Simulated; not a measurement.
# Simulated STM of W(110)-(2x1)-F, longbridge site, part 2 of 3

Wanted: filled- and empty-state images of W(110)-(2x1)-F, longbridge site.

Plane-wave DFT, PBE-D3(BJ), built-in PAW (the session's first sound run).

So far. Step 2 (Relaxation): The work function of the upper face is 5.00 eV.

**3. Band densities for the images**

This step: plane-wave DFT, PBE-D3(BJ), built-in PAW; Tersoff-Hamann images.

In the Tersoff-Hamann model the current follows the density of the states between the Fermi level and the bias, at the tip's place. That density is a faint tail, so the mesh is dense, empty bands are added and converged tightly, and narrow windows give the spectrum.

Input file input.yaml:

```yaml
crystal:
  lattice:
    - [5.4732805519, 0.0, 0.0]
    - [0.9122134253, 2.5801291957, 0.0]
    - [0.0, 0.0, 25.2818348288]
  atoms:
    - { symbol: W, position: [0.0, 0.0, 0.336209775] }
    - { symbol: W, position: [0.5, 0.0, 0.336209775] }
    - { symbol: W, position: [0.25, 0.5, 0.4245917079] }
    - { symbol: W, position: [0.75, 0.5, 0.4245917079] }
    - { symbol: W, position: [0.0, 0.0, 0.5140177938] }
    - { symbol: W, position: [0.5, 0.0, 0.5126635339] }
    - { symbol: W, position: [0.2630543227, 0.5210078985, 0.6002001035] }
    - { symbol: W, position: [0.7369456773, 0.4789921015, 0.6002001035] }
    - { symbol: F, position: [0.0, 0.0, 0.6616640358] }
kpoints:
  mp_grid: { grid: [12, 24, 1] }
hamiltonian:
  xc: pbe
  dispersion: d3bj
scf:
  occupations: { method: fermi_dirac, width: 0.05 }
  convergence: { dr2_threshold: 1.0e-09 }
  n_extra_bands: 20
efield:
  axis: 3
  dipole_correction: true
  ramp_position: 0.97
  ramp_width: 0.06
output:
  band_densities:
    - { e_range: [-0.2, 0] }
    - { e_range: [-0.7, 0] }
    - { e_range: [-1.5, 0] }
    - { e_range: [0, 0.2] }
    - { e_range: [0, 0.7] }
    - { e_range: [0, 1.5] }
    - { e_range: [-2.0, -1.8] }
    - { e_range: [-1.8, -1.6] }
    - { e_range: [-1.6, -1.4] }
    - { e_range: [-1.4, -1.2] }
    - { e_range: [-1.2, -1.0] }
    - { e_range: [-1.0, -0.8] }
    - { e_range: [-0.8, -0.6] }
    - { e_range: [-0.6, -0.4] }
    - { e_range: [-0.4, -0.2] }
    - { e_range: [0.2, 0.4] }
    - { e_range: [0.4, 0.6] }
    - { e_range: [0.6, 0.8] }
    - { e_range: [0.8, 1.0] }
    - { e_range: [1.0, 1.2] }
    - { e_range: [1.2, 1.4] }
    - { e_range: [1.4, 1.6] }
    - { e_range: [1.6, 1.8] }
    - { e_range: [1.8, 2.0] }
  band_residual_tolerance: 0.0001
  dos: { projected: true, e_range: [-5, 4] }
  write_potential: true
  write_density: true
  volumetric_format: npy
basis:
  ecutwfc: "600 eV"
```

Started as:

```sh
dft run input.yaml --threads 4 --pin off --max-ram 6144MiB --backend cpu --events-out ev --progress --plain --runs-dir out
```

Numbers of over 12 decimals in the logs are rounded to 6 here.

Output:

```text
[...]
Crystal: 9 atoms, lattice volume = 357.024 Å³
Basis set: ecut = 600 eV, 11985 PW (Γ)
Bands: 80, of which v1, the nominal top of the filled ones, is band 60 counted from 1 (59 counted from 0)
Symmetry: 2 space group operations
[...]
k-points: 146 of 288
[...]
SCF iter   1: F=—  HF=-83885.836570 eV  |F-HF|=—  |Δ(HF+E_count)|=         —  Δρ=7.73e-3  dr2=2.25e0  ethr=1.77e-3  p=-0.023 e·Å  D=-1.14e-2 V/Å  ΔV_dip=0.29 eV  dr2_dipole=9.58e-2  V_vac-E_F(+/−)=5.26/4.97 eV  ⟨swp⟩=8.5  Hψ=55266  notcnv=0  defer=470
[...]
SCF iter  10: F=-83885.741635 eV  HF=-83885.741635 eV  |F-HF|=4.22e-10  |Δ(HF+E_count)|=   4.31e-9  Δρ=3.69e-7  dr2=8.62e-10  ethr=1.00e-12  p=-0.006 e·Å  D=-3.12e-3 V/Å  ΔV_dip=0.08 eV  dr2_dipole=4.07e-12  V_vac-E_F(+/−)=5.00/4.92 eV  ⟨swp⟩=19.1  Hψ=54035  notcnv=0
SCF 1 converged in 10 iterations: F = -83885.741635 eV  dr2 = 8.62e-10
[...]
SCF converged after 10 iterations
Free energy (F): -83885.741635 eV
[...]
Internal energy: -83885.690876 eV  (E = F + TS)
E sigma→0 (E₀):  -83885.716256 eV
Entropy (-TS):   -0.050759 eV (-5.640 meV/atom)
Fermi energy:    5.217187 eV
Dipole field:    D = -0.003124 V/Å  (p = -0.006164 e·Å, saw-weighted, corrected)
Work function:   Φ+ = 5.0025 eV   Φ− = 4.9235 eV
[...]
--- Band table (eV; the first three rows and the last of 146) ---
  k-point 0: bands = [... 56 lower, 3.9573, 4.4457, 4.9998, 5.7707, 5.9696, 6.0240, 6.6478, 6.9139, ... 16 higher]
  k-point 1: bands = [... 56 lower, 3.9377, 4.4862, 4.9242, 5.5961, 5.8165, 6.0885, 6.5122, 6.7136, ... 16 higher]
  k-point 2: bands = [... 56 lower, 4.0361, 4.4766, 4.8312, 5.2143, 5.4026, 6.1302, 6.2740, 6.4446, ... 16 higher]
  k-point 145: bands = [... 56 lower, 4.3455, 4.3814, 4.8905, 4.9061, 5.2262, 5.5597, 5.7227, 6.3717, ... 16 higher]
--- Band densities, each state counted as filled ---
  window                                       electrons  max residual (eV)  cut levels
  e_range: [-0.2, 0]                            1.083333             6.3e-6           0
  e_range: [-0.7, 0]                            3.895833             6.3e-6           0
  e_range: [-1.5, 0]                            8.381944             6.3e-6           0
  e_range: [0, 0.2]                             1.298611             4.8e-5           0
  e_range: [0, 0.7]                             5.097222             4.9e-5           0
  e_range: [0, 1.5]                            12.173611             4.9e-5           0
  e_range: [-2, -1.8]                           1.826389             3.4e-6           0
  e_range: [-1.8, -1.6]                         1.930556             3.2e-6           0
  e_range: [-1.6, -1.4]                         2.055556             3.1e-6           0
  e_range: [-1.4, -1.2]                         1.381944             3.4e-6           0
  e_range: [-1.2, -1]                           0.791667             3.1e-6           0
  e_range: [-1, -0.8]                           0.979167             3.3e-6           0
  e_range: [-0.8, -0.6]                         0.937500             3.3e-6           0
  e_range: [-0.6, -0.4]                         1.027778             3.4e-6           0
  e_range: [-0.4, -0.2]                         1.298611             3.4e-6           0
  e_range: [0.2, 0.4]                           1.375000             4.9e-5           0
  e_range: [0.4, 0.6]                           1.604167             4.7e-5           0
  e_range: [0.6, 0.8]                           1.479167             3.5e-5           0
  e_range: [0.8, 1]                             1.423611             3.5e-5           0
  e_range: [1, 1.2]                             1.951389             3.4e-5           0
  e_range: [1.2, 1.4]                           2.006944             3.5e-5           0
  e_range: [1.4, 1.6]                           1.923611             3.5e-5           0
  e_range: [1.6, 1.8]                           1.888889             3.5e-5           0
  e_range: [1.8, 2]                             2.062500             3.3e-5           0
```

It took 1.8 min on 4 threads of Intel Xeon 6975P-C (Granite Rapids), shared host; peak memory 4.5 GiB; 7.1 min of CPU time.

Numbers from this step:

| Quantity | Value |
| --- | --- |
| energy at zero smearing | -83885.7163 eV |
| work function, lower face | 4.923 eV |
| dipole along the normal | -0.006164 e·Å |
| decay constant at -0.2 V | 1.301 Å⁻¹ |
| decay constant at -0.7 V | 1.275 Å⁻¹ |
| decay constant at -1.5 V | 1.299 Å⁻¹ |
| decay constant at +0.2 V | 1.288 Å⁻¹ |
| decay constant at +0.7 V | 1.204 Å⁻¹ |
| decay constant at +1.5 V | 1.112 Å⁻¹ |
| step between the vacuum levels | 0.07898 eV |

Tip height over the top atom over a1 and a2. Constant current at the density 4.955e-06 e/Å^3, sample bias -0.2 V.

Ten even steps from '0' (2.33 Å) to '9' (2.70 Å):
```
99876433344444333456899
99876433344444333356799
99876433334444332346789
88875433334444322345688
88765332334443322234678
77654322334443321123567
66653222334443321113456
55543212234443321012345
44432111234443321001234
43321001234443210001233
33210001234443210000123
33210001234443210000123
33210001234443321001233
43210001234443321012234
44321001234443321112344
55421111234443321123455
66532111234444322234566
76643212234444322345677
87654222334444332345778
88764322334444333356788
98865332334444333456889
99875433334444333457899
99876433334444333457899
99876433344444333457899
```
Columns: a1 from 0 to 0.978; rows upwards: a2 from 0 to 0.958.

Tip height over the top atom over a1 and a2. Constant current at the density 9.140e-08 e/Å^3, sample bias -0.2 V.

Ten even steps from '0' (3.95 Å) to '9' (4.06 Å):
```
99876544556665544456799
99876544556665443446789
98876544556665433345688
88765444556665433334678
77665444456655432223567
66654333456655432122456
55543333455655321112345
44332223455654321001233
33322122345554321000123
22211112345554321000112
22110012345554321000012
11100001345554321000011
21100001345555321000112
22100001345555432111222
32210001345555432112233
43210001345555432223344
54321112345665433333455
65432112345665543344566
76543222345665544445677
87654323445665544456788
98764333455666544456789
99865434456666544556899
99875444456666544457899
99876544556665544456899
```
Columns: a1 from 0 to 0.978; rows upwards: a2 from 0 to 0.958.

Tip height over the top atom over a1 and a2. Constant current at the density 1.983e-05 e/Å^3, sample bias -0.7 V.

Values in Å, 12 rows by 16 columns, each cell a mean:
```
2.57 2.55 2.51 2.48 2.48 2.52 2.56 2.59 2.59 2.57 2.53 2.48 2.46 2.48 2.53 2.56
2.55 2.53 2.50 2.47 2.48 2.52 2.56 2.59 2.59 2.57 2.52 2.47 2.44 2.46 2.50 2.54
2.51 2.50 2.47 2.45 2.47 2.52 2.56 2.60 2.60 2.57 2.52 2.46 2.41 2.42 2.46 2.49
2.45 2.45 2.42 2.42 2.45 2.51 2.56 2.60 2.60 2.57 2.52 2.45 2.39 2.38 2.41 2.44
2.40 2.39 2.38 2.38 2.44 2.51 2.56 2.60 2.60 2.57 2.52 2.44 2.37 2.34 2.36 2.39
2.37 2.36 2.34 2.36 2.42 2.50 2.56 2.60 2.60 2.58 2.52 2.45 2.37 2.34 2.34 2.36
2.38 2.36 2.33 2.35 2.42 2.50 2.56 2.60 2.60 2.58 2.53 2.45 2.39 2.36 2.36 2.38
2.42 2.39 2.36 2.36 2.42 2.50 2.55 2.60 2.60 2.58 2.53 2.46 2.41 2.40 2.41 2.42
2.48 2.45 2.40 2.39 2.43 2.50 2.55 2.59 2.60 2.58 2.54 2.48 2.44 2.44 2.46 2.48
2.53 2.50 2.45 2.42 2.45 2.50 2.55 2.59 2.60 2.58 2.54 2.49 2.46 2.47 2.51 2.53
2.56 2.53 2.49 2.45 2.46 2.51 2.55 2.59 2.59 2.57 2.53 2.49 2.47 2.49 2.54 2.56
2.58 2.55 2.51 2.47 2.47 2.51 2.56 2.59 2.59 2.57 2.53 2.49 2.47 2.50 2.54 2.57
```
Columns: a1 from 0 to 0.978; rows upwards: a2 from 0 to 0.958.

Tip height over the top atom over a1 and a2. Constant current at the density 4.087e-07 e/Å^3, sample bias -0.7 V.

Values in Å, 12 rows by 16 columns, each cell a mean:
```
3.96 3.96 3.97 3.98 4.00 4.03 4.06 4.07 4.07 4.06 4.04 4.01 3.98 3.97 3.96 3.96
3.95 3.96 3.96 3.98 4.00 4.03 4.06 4.07 4.07 4.06 4.04 4.00 3.97 3.96 3.95 3.95
3.94 3.95 3.96 3.97 4.00 4.03 4.06 4.07 4.07 4.06 4.03 4.00 3.97 3.95 3.94 3.94
3.93 3.93 3.95 3.97 4.00 4.03 4.06 4.07 4.08 4.06 4.03 4.00 3.96 3.94 3.93 3.93
3.92 3.92 3.94 3.96 3.99 4.03 4.05 4.07 4.08 4.06 4.03 4.00 3.96 3.93 3.92 3.92
3.91 3.91 3.93 3.95 3.99 4.02 4.05 4.07 4.08 4.06 4.03 4.00 3.96 3.93 3.92 3.91
3.91 3.91 3.93 3.95 3.98 4.02 4.05 4.07 4.08 4.06 4.04 4.00 3.96 3.94 3.92 3.91
3.92 3.92 3.93 3.95 3.98 4.02 4.05 4.07 4.08 4.06 4.04 4.00 3.97 3.95 3.93 3.92
3.93 3.93 3.94 3.96 3.99 4.02 4.05 4.07 4.08 4.06 4.04 4.01 3.98 3.96 3.94 3.94
3.95 3.95 3.95 3.96 3.99 4.02 4.05 4.07 4.08 4.06 4.04 4.01 3.98 3.96 3.95 3.95
3.96 3.96 3.96 3.97 4.00 4.03 4.05 4.07 4.07 4.06 4.04 4.01 3.99 3.97 3.96 3.96
3.96 3.96 3.97 3.98 4.00 4.03 4.05 4.07 4.07 4.06 4.04 4.01 3.99 3.97 3.96 3.96
```
Columns: a1 from 0 to 0.978; rows upwards: a2 from 0 to 0.958.

Density over a1 and a2. Constant height 4 Å over the top atom, sample bias -0.2 V.

Ten even steps from '0' (0.81 × 1e-7 e/Å³) to '9' (1.07 × 1e-7 e/Å³):
```
99875444455555433346789
99875444455555433345689
88765444455554432334678
77765433455554332234567
66654333445554322123456
55543333445554321112345
44433223345554321011234
33322222345554321001123
22221112344544310000112
22111012344544310000011
11100001234544310000011
11000001234544321000011
11000001234544321000111
21100001234554321101112
22100001234554322111222
33210001234554332222333
44321011234554432223444
55422112244555433334555
66532212345555433344566
77643222345555443445677
88654323345555444456788
98764333345555444456789
99865433445555444456799
99875433445555443456799
```
Columns: a1 from 0 to 0.978; rows upwards: a2 from 0 to 0.958.

Local density of states 4 A over the top atom against energy, zero at the Fermi level; values in e/(Å³ eV):

```tsv
energy (eV)	mean over the cell	over F (atom 9)	over W (atom 7)
-1.90	1.5e-7	7.5e-8	1.4e-7
-1.70	1.7e-7	1.0e-7	1.7e-7
-1.50	1.8e-7	1.1e-7	1.7e-7
-1.30	2.5e-7	1.6e-7	2.4e-7
-1.10	1.7e-7	1.1e-7	1.6e-7
-0.90	2.6e-7	2.0e-7	2.5e-7
-0.70	2.7e-7	2.4e-7	2.6e-7
-0.50	4.9e-7	4.1e-7	4.6e-7
-0.30	9.8e-7	8.0e-7	9.3e-7
-0.10	4.6e-7	5.3e-7	4.1e-7
0.10	5.3e-7	6.3e-7	4.8e-7
0.30	1.1e-6	1.1e-6	1.1e-6
0.50	1.3e-6	1.4e-6	1.3e-6
0.70	1.3e-6	1.1e-6	1.2e-6
0.90	2.7e-6	2.6e-6	2.7e-6
1.10	4.2e-6	4.3e-6	4.1e-6
1.30	4.6e-6	4.7e-6	4.6e-6
1.50	4.6e-6	5.1e-6	4.6e-6
1.70	7.9e-6	8.5e-6	7.8e-6
1.90	1.0e-5	1.1e-5	1.0e-5
```

States from -0.7 to 0 eV. Planar mean of the window's density against height over the top atom:

```tsv
height over the top atom (Å)	planar mean of the window's density (e/Å³)
1.50	2.8e-4
1.75	1.4e-4
2.00	7.4e-5
2.25	3.8e-5
2.50	2.0e-5
2.75	1.0e-5
3.00	5.4e-6
3.25	2.8e-6
3.50	1.5e-6
3.75	7.7e-7
4.00	4.1e-7
4.25	2.2e-7
4.50	1.2e-7
4.75	6.1e-8
5.00	3.3e-8
5.25	1.8e-8
5.50	9.4e-9
5.75	5.1e-9
6.00	2.7e-9
6.25	1.5e-9
6.50	7.7e-10
6.75	4.1e-10
7.00	2.3e-10
```

Projected DOS per atom over height of the atomic layer and energy from the Fermi level. Layers: W2 W2 W2 W2 F from below.

Values in states/eV, 22 rows by 5 columns, each cell a mean:
```
1.06 1.19 0.99 0.76 0.03
1.48 1.75 1.72 1.28 0.06
1.45 1.28 1.34 1.37 0.07
1.28 1.13 1.19 1.60 0.12
1.09 1.17 1.11 1.28 0.12
1.09 1.12 1.15 1.36 0.13
1.03 0.84 0.86 1.23 0.13
1.02 0.70 0.70 1.10 0.13
0.93 0.53 0.51 1.07 0.17
0.94 0.42 0.40 0.96 0.15
1.01 0.35 0.35 0.61 0.08
0.93 0.37 0.35 0.46 0.04
1.65 0.65 0.54 0.80 0.06
1.62 0.88 0.92 1.18 0.08
1.37 1.08 1.11 1.34 0.12
1.27 1.27 1.04 1.16 0.11
1.34 1.47 1.25 1.29 0.14
0.89 1.71 1.89 1.09 0.14
0.42 0.59 0.71 0.59 0.08
0.66 0.81 0.79 0.75 0.22
0.97 1.05 1.09 0.90 0.40
0.67 0.99 1.05 0.66 0.38
```
Columns: height of the atomic layer (Å) from 8.5 to 16.7 (not evenly spaced); rows upwards: energy from the Fermi level (eV) from -4.97 to 3.43.

Band density in the ca plane at fractional y = 0.000, with atoms of W and F within 0.2 Å of it.

Ten steps, logarithmic in the rise over the least value, from '0' (0.00 × 1e-2 Å⁻³) to '9' (9.64 × 1e-2 Å⁻³), each cell a mean:
```
66676421123455555444542797520000000000000000
56665322222345554445653244210000000000000000
55443333322234443335665311100000000000000000
55432233322223332224665421000000000000000000
55543333322233443223565431000000000000000000
56664322223345544333455431000000000000000000
66676421123345554333444321100000000000000000
66676421123455454333344321100000000000000000
66665421223345554333444431100000000000000000
55554322222334443223555431000000000000000000
55432333322223332224565421000000000000000000
55433333322223433235665321000000000000000000
55554322222234544345664222210000000000000000
66665421223345555445552576410000000000000000
66676421123456555444542898520000000000000000
```
Columns run along c (16.0 Å, from fractional 0.31 to 0.95 of the cell), rows up along a (5.5 Å). Atoms in or near the plane, at fractional coordinates: W at (0.34, 0.00), W at (0.34, 0.50), W at (0.51, 0.00), W at (0.51, 0.50), F at (0.66, 0.00).

Band density in the ca plane at fractional y = 0.000, with atoms of W and F within 0.2 Å of it.

Ten steps, logarithmic in the rise over the least value, from '0' (0.00 Å⁻³) to '9' (0.25 Å⁻³), each cell a mean:
```
77886421233456565445542798520000000000000000
77875432233345654445653254210000000000000000
67654333332234553335665321100000000000000000
66543334432234443234666431100000000000000000
66654333333234543224565432100000000000000000
67775322333345654333455432100000000000000000
77886421233455555433444432100000000000000000
77777421233455555433444432100000000000000000
67886422233455655433455432100000000000000000
67764333333335553323555432100000000000000000
66643334432234443224666432100000000000000000
66643334432234543335665421100000000000000000
67765433333335654345664233210000000000000000
77886432233456665445552576410000000000000000
77777521233466566545532898520000000000000000
```
Columns run along c (16.0 Å, from fractional 0.31 to 0.95 of the cell), rows up along a (5.5 Å). Atoms in or near the plane, at fractional coordinates: W at (0.34, 0.00), W at (0.34, 0.50), W at (0.51, 0.00), W at (0.51, 0.50), F at (0.66, 0.00).

Band density in the ca plane at fractional y = 0.000, with atoms of W and F within 0.2 Å of it.

Values in Å⁻³, 8 rows by 16 columns, each cell a mean:
```
0.18 0.15 0.02 0.02 0.06 0.08 0.05 0.04 0.06 0.05 0.00 0.00 0.00 0.00 0.00 0.00
0.13 0.05 0.03 0.03 0.03 0.05 0.03 0.07 0.03 0.00 0.00 0.00 0.00 0.00 0.00 0.00
0.14 0.07 0.03 0.03 0.03 0.06 0.02 0.06 0.04 0.01 0.00 0.00 0.00 0.00 0.00 0.00
0.17 0.15 0.02 0.02 0.07 0.08 0.03 0.03 0.04 0.01 0.00 0.00 0.00 0.00 0.00 0.00
0.18 0.14 0.02 0.02 0.06 0.08 0.03 0.04 0.04 0.01 0.00 0.00 0.00 0.00 0.00 0.00
0.13 0.05 0.03 0.03 0.03 0.05 0.02 0.07 0.04 0.01 0.00 0.00 0.00 0.00 0.00 0.00
0.14 0.08 0.03 0.03 0.03 0.06 0.03 0.07 0.02 0.01 0.00 0.00 0.00 0.00 0.00 0.00
0.18 0.15 0.02 0.02 0.07 0.09 0.05 0.03 0.10 0.08 0.00 0.00 0.00 0.00 0.00 0.00
```
Columns run along c (16.0 Å, from fractional 0.31 to 0.95 of the cell), rows up along a (5.5 Å). Atoms in or near the plane, at fractional coordinates: W at (0.34, 0.00), W at (0.34, 0.50), W at (0.51, 0.00), W at (0.51, 0.50), F at (0.66, 0.00).

By hand: a state at energy E under a flat barrier decays with κ = 0.512 √(barrier in eV) Å⁻¹. For the window at +0.2 V the mean barrier is 5.00 − (+0.10) = 4.90 eV, so κ = 1.13 Å⁻¹ for states at the zone centre; the fit gives 1.29 Å⁻¹. It is larger, as for states with momentum along the surface, which decay faster.

Over the biases and setpoints the corrugation runs from 0.021 to 0.38 Å.

[end of part 2 of 3]

[Logs are printed without paths, hosts, clocks, repeated set-up lines and the standing remarks that a program may print on its own settings, such as how far it seeks lower states.]

[Hosts, paths, dates, database ids (printed as entryN), source tags and the programs' standing remarks are cut or masked in the printed files.]
